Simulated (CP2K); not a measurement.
# NEXAFS of borylbenzene from linear-response TDDFT, part 3 of 3

Aim: the absorption lines of gas-phase borylbenzene (C K edge), atom by atom, and how they depend on functional, basis and the core-level correction.

CP2K 2026.2; core excitations of borylbenzene by linear-response TDDFT with core-valence separation.

So far. Step 5 (Another basis, C K edge): Against PBEh(45%) in aug-cc-pVDZ, the leading lines move by -0.35 eV (C2, to 280.11), -0.28 eV (C3, to 280.44), -0.32 eV (C4, to 281.10) and -0.32 eV (C5, to 280.57); the strength of C2's goes from 0.0227 to 0.0246. The next line of C2 over the strength cut lies 2.34 eV higher, against 2.19.

### 7. Another input, C K edge

Level of this step: core excitations by linear-response TDDFT with core-valence separation, all-electron GAPW, PBEh(45%) (CP2K).

In this try the input is made faulty on purpose, to show what that does.

The input, run.inp:

```
&GLOBAL
  PROJECT mol
  RUN_TYPE ENERGY
  PRINT_LEVEL LOW
  PREFERRED_DIAG_LIBRARY SCALAPACK
&END GLOBAL
&FORCE_EVAL
  &DFT
    BASIS_SET_FILE_NAME EMSL_BASIS_SETS
    POTENTIAL_FILE_NAME POTENTIAL
    AUTO_BASIS RI_XAS MEDIUM
    CHARGE 0
    &MGRID
      CUTOFF 300
      REL_CUTOFF 50
      NGRIDS 5
    &END MGRID
    &QS
      METHOD GAPW
    &END QS
    &POISSON
      PERIODIC NONE
      PSOLVER WAVELET
    &END POISSON
    &SCF
      SCF_GUESS ATOMIC
      EPS_SCF 1.0E-07
      MAX_SCF 3
    &END SCF
    &XC
      &XC_FUNCTIONAL
        &HYB_GGA_XC_PBEH
          _BETA 0.45
        &END HYB_GGA_XC_PBEH
      &END XC_FUNCTIONAL
      &HF
        FRACTION 0.45
        &MEMORY
          MAX_MEMORY 4800
        &END MEMORY
      &END HF
    &END XC
    &XAS_TDP
      &DONOR_STATES
        DEFINE_EXCITED BY_INDEX
        ATOM_LIST 2 3 4 5
        STATE_TYPES 1s 1s 1s 1s
        N_SEARCH 7
        LOCALIZE
      &END DONOR_STATES
      TAMM_DANCOFF T
      N_EXCITED 30
      GRID C 150 200
      &KERNEL
        RI_REGION 3
        &XC_FUNCTIONAL
          &HYB_GGA_XC_PBEH
            _BETA 0.45
          &END HYB_GGA_XC_PBEH
        &END XC_FUNCTIONAL
        &EXACT_EXCHANGE
          FRACTION 0.45
        &END EXACT_EXCHANGE
      &END KERNEL
    &END XAS_TDP
    &LOCALIZE
    &END LOCALIZE
  &END DFT
  &SUBSYS
    &CELL
      ABC 15 15 15
      PERIODIC NONE
    &END CELL
    &TOPOLOGY
      &CENTER_COORDINATES
      &END CENTER_COORDINATES
    &END TOPOLOGY
    &COORD
      B     2.418472   -0.011805    0.067168
      C     0.884353   -0.004913    0.023910
      C     0.172784    1.048049   -0.600258
      C    -1.220965    1.058014   -0.640921
      C    -1.939841    0.009559   -0.053664
      C    -1.266169   -1.046530    0.571889
      C     0.127731   -1.049606    0.608426
      H     3.042979    0.882864   -0.433120
      H     3.006109   -0.911899    0.601041
      H     0.733957    1.864494   -1.057202
      H    -1.752619    1.877080   -1.125848
      H    -3.030392    0.015483   -0.084219
      H    -1.831648   -1.859749    1.027307
      H     0.655249   -1.871042    1.095489
    &END COORD
    &KIND B
      BASIS_SET aug-cc-pVDZ
      POTENTIAL ALL
    &END KIND
    &KIND C
      BASIS_SET aug-cc-pVDZ
      POTENTIAL ALL
    &END KIND
    &KIND H
      BASIS_SET aug-cc-pVDZ
      POTENTIAL ALL
    &END KIND
  &END SUBSYS
&END FORCE_EVAL
```

Launch:

```sh
$ OMP_NUM_THREADS=2 cp2k.psmp -i run.inp -o run.out
```

Numbers of over 12 decimals in the logs are rounded to 6 here.

Log:

```text
[banner, memory and clock lines left out]
 [... set-up lines ...]
 [... banner ...]
 TOTAL NUMBERS AND MAXIMUM NUMBERS
  Total number of            - Atomic kinds:                                   3
                             - Atoms:                                         14
                             - Shell sets:                                    91
                             - Shells:                                        98
                             - Primitive Cartesian functions:                168
                             - Cartesian basis functions:                    238
                             - Spherical basis functions:                    224
  Maximum angular momentum of the orbital basis functions:                     2
 SCF PARAMETERS         Density guess:                                    ATOMIC
                        max_scf:                                               3
                        max_scf_history:                                       0
                        max_diis:                                              4
                        eps_scf:                                        1.00E-07
                        eps_scf_history:                                0.00E+00
                        eps_diis:                                       1.00E-01
                        eps_eigval:                                     1.00E-05
                        level_shift [a.u.]:                             0.000000
                        Mixing method:                           DIRECT_P_MIXING
                        No outer SCF
 Extrapolation method: initial_guess
 Number of electrons:                                                         48
 Number of occupied orbitals:                                                 24
 Number of molecular orbitals:                                                24
 Number of orbital functions:                                                224
 Number of independent orbital functions:                                    224
 SCF WAVEFUNCTION OPTIMIZATION
  Step     Update method      Time    Convergence         Total energy    Change
     1 P_Mix/Diag. 0.40E+00   28.2     8.29989415      -259.4629150194 -2.59E+02
     2 P_Mix/Diag. 0.40E+00    5.9     4.86390615      -258.3839233125  1.08E+00
     3 P_Mix/Diag. 0.40E+00    5.9     2.94986977      -257.9002544826  4.84E-01
  Leaving inner SCF loop after reaching     3 steps.
  Electronic density on regular grids:        -35.0269469136       12.9730530864
  Core density on regular grids:               48.0000000000       -0.0000000000
  Hard and soft densities (Lebedev):         -301.2483661186     -288.2753126006
  Total Rho_soft + Rho1_hard - Rho1_soft      -48.0000004316
  Total charge density (r-space):              -0.0000004316
  Total Rho_soft + Rho0_soft (g-space):        -0.0000005184
  Overlap energy of the core charge distribution:               2.16768e-05
  Self energy of the core charge distribution:               -200.802135
  Core Hamiltonian energy:                                    -48.636820
  Hartree energy:                                              83.905943
  Exchange-correlation energy:                                 -8.432758
  Hartree-Fock Exchange energy:                               -16.732794
  GAPW| Exc from hard and soft atomic rho1:                   -13.468547
  GAPW| local Eh = 1 center integrals:                        -53.733166
  Total energy:                                              -257.900254
 *******************************************************************************
 *   ___                                                                       *
 *  /   \                                                                      *
 * [ABORT]                                                                     *
 *  \___/     SCF run NOT converged. To continue the calculation regardless,   *
 *    |             please set the keyword IGNORE_CONVERGENCE_FAILURE.         *
 *  O/|                                                                        *
 * /| |                                                                        *
 * / \                                                            qs_scf.F:702 *
 *******************************************************************************
```

Wall time 43 s (2 threads of Arm Neoverse V1, shared host); peak memory 2.8 GiB.

The run stopped without converging, so none of its numbers is a property of the system.

The fault put into the input: the SCF is cut at three steps.

### 8. The C K edge level by level

```tsv
level	exact exchange (%)	C2 (eV)	C3 (eV)	C4 (eV)	C5 (eV)
PBEh(45%)	45	280.46	280.72	281.42	280.89
PBEh(45%) + GW2X	45	286.07	286.44	287.20	286.61
```

Leading lines.

### 9. Summary of results

```
C 1s ionisation energy, PBEh(45%) + GW2X  : C2 291.34, C3 292.13, C4 292.06 and C5 292.27 eV
C K edge, leading lines, PBEh(45%) + GW2X : C2 286.07 eV, C3 286.44 eV, C4 287.20 eV and C5 286.61 eV
```

In words: ZORA raises the C K line by 0.20 eV in this basis. At PBEh(45%) + GW2X the leading lines run from C2 (bonded to B and 2 C) to C4 (bonded to 2 C and H) over 1.13 eV. Not shown: PBE at the C K edge, which gave a spurious low root or one that runs against the share of exact exchange. Lines are vertical, at one geometry, with no vibrational structure. GW2X ionisation energies and lines can be off by 1 to 2 eV either way, and a good line position may hide errors that cancel. These values hold no scalar relativity, about 0.1 eV for C 1s. Rydberg lines, and the discretised continuum above threshold, depend on the basis and the box.

[Banner, clock and machine lines of the logs are left out without a mark of their own.]

[Logs are printed without paths, hosts, clocks, repeated set-up lines and the standing remarks that a program may print on its own settings, such as how far it seeks lower states.]

[Hosts, paths, dates, database ids (printed as entryN), source tags and the programs' standing remarks are cut or masked in the printed files.]
